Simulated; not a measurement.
# AsP (buckled honeycomb monolayer): band edges against the vacuum level, part 2 of 2

Aim: where the band edges of AsP (buckled honeycomb monolayer) lie below the vacuum, level by level.

Density functionals and G0W0, plane waves, PAW, Coulomb interaction cut off across the vacuum. Known limits of the many-body steps: not at the basis limit; coarse mesh for a sheet; no spin-orbit coupling.

So far. Step 4 (PBE0, 6×6×1 mesh): The gap stands +1.42 eV against PBEsol. Step 5 (G0W0@PBEsol, 92 bands, 6×6×1 mesh): The gap on the mesh goes from 1.68 eV to 2.42 eV, a correction of +0.74 eV. Between the two edge states, bare exchange in place of the xc potential would open the gap by 5.25 eV, and correlation takes back 4.51 eV.

**6. G0W0@PBEsol, 242 bands, 6×6×1 mesh**

Level of this step: G0W0 on PBEsol, plane waves, PAW; PAW set soft_1.

Another rung: the empty bands reach about as high as the screening cutoff, so the two stay in balance.

input.yaml reads:

```yaml
crystal:
  lattice:
    - [3.4011980971, 0.0, 0.0]
    - [-1.7005990485, 2.9455239554, 0.0]
    - [0.0, 0.0, 25.8]
  atoms:
    - { symbol: P, position: [0.3333333333, 0.6666666667, 0.4744223159] }
    - { symbol: As, position: [0.6666666667, 0.3333333333, 0.5255776841] }
  periodic: [true, true, false]
kpoints:
  mp_grid: { grid: [6, 6, 1] }
hamiltonian:
  xc: pbesol
  pseudopotentials: { kind: paw, paw: { folder: soft_1 }, xc_functional: pbe }
scf:
  occupations: { method: fixed }
gw:
  n_empty_bands: 232
  ecut_chi: 54.0
  qp_bands: [v2, c2]
  qp_kpoints: band_edges
  screening: { model: contour_deformation }
```

Run with:

```bash
$ dft run input.yaml --threads 4 --pin off --max-ram 17510MiB --backend cpu --events-out ev --progress --plain --runs-dir out
```

Numbers of over 12 decimals in the logs are rounded to 6 here.

The log of the run:

```text
[...]
Crystal: 2 atoms, lattice volume = 258.472 Å³
Basis set: ecut = 420 eV, 5091 PW (Γ)
Bands: 14, of which v1, the nominal top of the filled ones, is band 10 counted from 1 (9 counted from 0)
Symmetry: 6 space group operations
[...]
k-points: 7 of 36 (time reversal used)
[...]
1    12     -1.1343    -9.4624    -4.3140   -14.6310  0.6997    -0.2576    -0.2797  root
[...]
6     9     -7.7268   -16.0877     2.1086   -13.5692  0.7014    -8.1428    -8.1367  root
     6    10     -7.6508   -15.9848     2.2857   -13.2729  0.6848    -8.0806    -8.0770  root
     6    11     -3.7907    -7.4135    -3.2442   -11.2860  0.7447    -3.1529    -3.1624  root
     6    12     -0.7658    -7.2631    -4.1103   -12.0244  0.7254    -0.1035    -0.1148  root
[key lines of the parts left out:]
SCF converged after 9 iterations
Free energy (F): -5552.786890 eV
Fermi energy:    -5.703075 eV
```

The job ended after 46 s (4 threads of Arm Neoverse V1, shared host; peak memory 1.7 GiB; 2.9 min of CPU time).

This step gave:

| Item | Value |
| --- | --- |
| bands summed | 242 |
| plane waves in the screening matrix | 211 |
| G0W0 gap on the mesh | 2.560 eV |
| k of the valence top | 0, 0, 0 |
| k of the conduction bottom | 0, 0.3333, 0 |
| starting gap on the mesh | 1.678 eV |
| least direct G0W0 gap on the computed points | 3.371 eV |

Against the run with 6×6×1 mesh, 82 empty bands, screening to 27 eV, PAW set soft_1 files, the gap moves by +0.14 eV.

**7. G0W0@PBEsol, 511 bands, 6×6×1 mesh**

Changes to input.yaml since step 6:

```diff
@@ -16,5 +16,6 @@
   occupations: { method: fixed }
+  convergence: { dr2_threshold: 1.0e-10 }
 gw:
-  n_empty_bands: 232
-  ecut_chi: 54.0
+  n_empty_bands: 501
+  ecut_chi: 90.0
   qp_bands: [v2, c2]
```

The log of the run:

```text
[...]
Crystal: 2 atoms, lattice volume = 258.472 Å³
Basis set: ecut = 420 eV, 5091 PW (Γ)
Bands: 14, of which v1, the nominal top of the filled ones, is band 10 counted from 1 (9 counted from 0)
Symmetry: 6 space group operations
[...]
k-points: 7 of 36 (time reversal used)
[...]
1    12     -1.1341    -9.4624    -4.5383   -14.6310  0.6970    -0.4938    -0.5039  root
[...]
6     9     -7.7266   -16.0877     1.8849   -13.5692  0.7006    -8.3806    -8.3602  root
     6    10     -7.6505   -15.9848     2.0688   -13.2729  0.6828    -8.3089    -8.2936  root
     6    11     -3.7905    -7.4135    -3.3764   -11.2859  0.7439    -3.2888    -3.2945  root
     6    12     -0.7656    -7.2631    -4.2779   -12.0243  0.7250    -0.2699    -0.2823  root
[key lines of the parts left out:]
SCF converged after 12 iterations
Free energy (F): -5552.786890 eV
Fermi energy:    -5.702787 eV
```

It took 3.4 min on 4 threads; peak memory 4.3 GiB.

Numbers from this step:

- bands summed: 511
- plane waves in the screening matrix: 513
- G0W0 gap on the mesh: 2.714 eV
- k of the valence top: 0, 0, 0
- k of the conduction bottom: 0, 0.3333, 0
- starting gap on the mesh: 1.678 eV
- least direct G0W0 gap on the computed points: 3.455 eV

Against the run with 6×6×1 mesh, 232 empty bands, screening to 54 eV, PAW set soft_1 files, the gap moves by +0.15 eV.

**8. G0W0@PBEsol, 930 bands, 6×6×1 mesh**

Changes to input.yaml since step 7:

```diff
@@ -16,6 +16,5 @@
   occupations: { method: fixed }
-  convergence: { dr2_threshold: 1.0e-10 }
 gw:
-  n_empty_bands: 501
-  ecut_chi: 90.0
+  n_empty_bands: 920
+  ecut_chi: 135.0
   qp_bands: [v2, c2]
```

The log of the run:

```text
[...]
Crystal: 2 atoms, lattice volume = 258.472 Å³
Basis set: ecut = 420 eV, 5091 PW (Γ)
Bands: 14, of which v1, the nominal top of the filled ones, is band 10 counted from 1 (9 counted from 0)
Symmetry: 6 space group operations
[...]
k-points: 7 of 36 (time reversal used)
[...]
1    12     -1.1343    -9.4624    -4.6743   -14.6310  0.6962    -0.6363    -0.6401  root
[...]
6     9     -7.7268   -16.0877     1.7693   -13.5692  0.6981    -8.5061    -8.4760  root
     6    10     -7.6508   -15.9848     1.9626   -13.2729  0.6816    -8.4286    -8.4000  root
     6    11     -3.7907    -7.4135    -3.4629   -11.2860  0.7434    -3.3773    -3.3811  root
     6    12     -0.7658    -7.2631    -4.3745   -12.0244  0.7228    -0.3768    -0.3790  root
[key lines of the parts left out:]
SCF converged after 9 iterations
Free energy (F): -5552.786890 eV
Fermi energy:    -5.703075 eV
```

Elapsed: 15 min, on 4 threads; peak memory 9.9 GiB.

Numbers from this step:

| Item | Value |
| --- | --- |
| bands summed | 930 |
| plane waves in the screening matrix | 943 |
| G0W0 gap on the mesh | 2.775 eV |
| k of the valence top | 0, 0, 0 |
| k of the conduction bottom | 0, 0.3333, 0 |
| starting gap on the mesh | 1.678 eV |
| least direct G0W0 gap on the computed points | 3.480 eV |

Against the run with 6×6×1 mesh, 501 empty bands, screening to 90 eV, PAW set soft_1 files, the gap moves by +0.06 eV.

**9. Edges on one scale**

Energies in eV below the vacuum level of the top face. Times are wall times on 4 threads of Arm Neoverse V1, shared host, good to a factor of about two.

| level | mesh | ionisation potential | electron affinity | difference | time |
| --- | --- | --- | --- | --- | --- |
| PBEsol | 6×6×1 | 5.47 | 3.79 | 1.68 | 2.2 s |
| HSE06 | 6×6×1 | 5.89 | 3.47 | 2.42 | 44 s |
| PBE0 | 6×6×1 | 6.23 | 3.13 | 3.10 | 44 s |
| G0W0@PBEsol, 92 bands | 6×6×1 | 5.31 | 2.89 | 2.42 | 12 s |
| G0W0@PBEsol, 242 bands | 6×6×1 | 5.69 | 3.13 | 2.56 | 46 s |
| G0W0@PBEsol, 511 bands | 6×6×1 | 6.00 | 3.29 | 2.71 | 3.4 min |
| G0W0@PBEsol, 930 bands | 6×6×1 | 6.16 | 3.39 | 2.78 | 15 min |

**10. Outcome**

```
PBEsol                                           : IP 5.47 eV, EA 3.79 eV
HSE06                                            : IP 5.89 eV, EA 3.47 eV
PBE0                                             : IP 6.23 eV, EA 3.13 eV
G0W0@PBEsol, 930 bands (short of the band limit) : IP 6.16 eV, EA 3.39 eV
estimated G0W0 limit                             : IP 6.36 eV, EA 3.51 eV
known limits                                     : not at the basis limit; coarse mesh for a sheet; no spin-orbit coupling
```

**Reading.** From 92 to 930 bands the ionisation potential grows by +0.85 eV while the gap changes by +0.36 eV. A line in one over the bands estimates limits of 6.36 eV and 3.51 eV; the pair below gives 6.28 eV for the first, so the estimate is still climbing and is likely low. Against PBEsol, G0W0 at that limit moves the valence edge by −0.89 eV and the conduction edge by +0.28 eV. The sheet has a dipole: the vacuum levels of its two faces differ (by 0.47 eV in one of the runs), so the bottom face's values shift. Absolute G0W0 levels, the valence edge above all, usually converge more slowly with bands than the gap, and all values hold for this one mesh. The mesh in the plane is coarse for a sheet; gap and any exciton binding can still move on denser ones. The many-body steps are scalar-relativistic: spin-orbit coupling is not in them.

[Paths, hosts, dates, memory and timing lines, banners, echoed tables and standing remarks are left out of the program output.]

[Logs are printed without paths, hosts, clocks, repeated set-up lines and the standing remarks that a program may print on its own settings, such as how far it seeks lower states.]

[Runs of the session that timed out or met a known fault of the program may be left out.]

[Cells called generated may have been cut or substituted from an entry of the Crystallography Open Database or the Materials Project.]

[Hosts, paths, dates, database ids (printed as entryN), source tags and the programs' standing remarks are cut or masked in the printed files.]
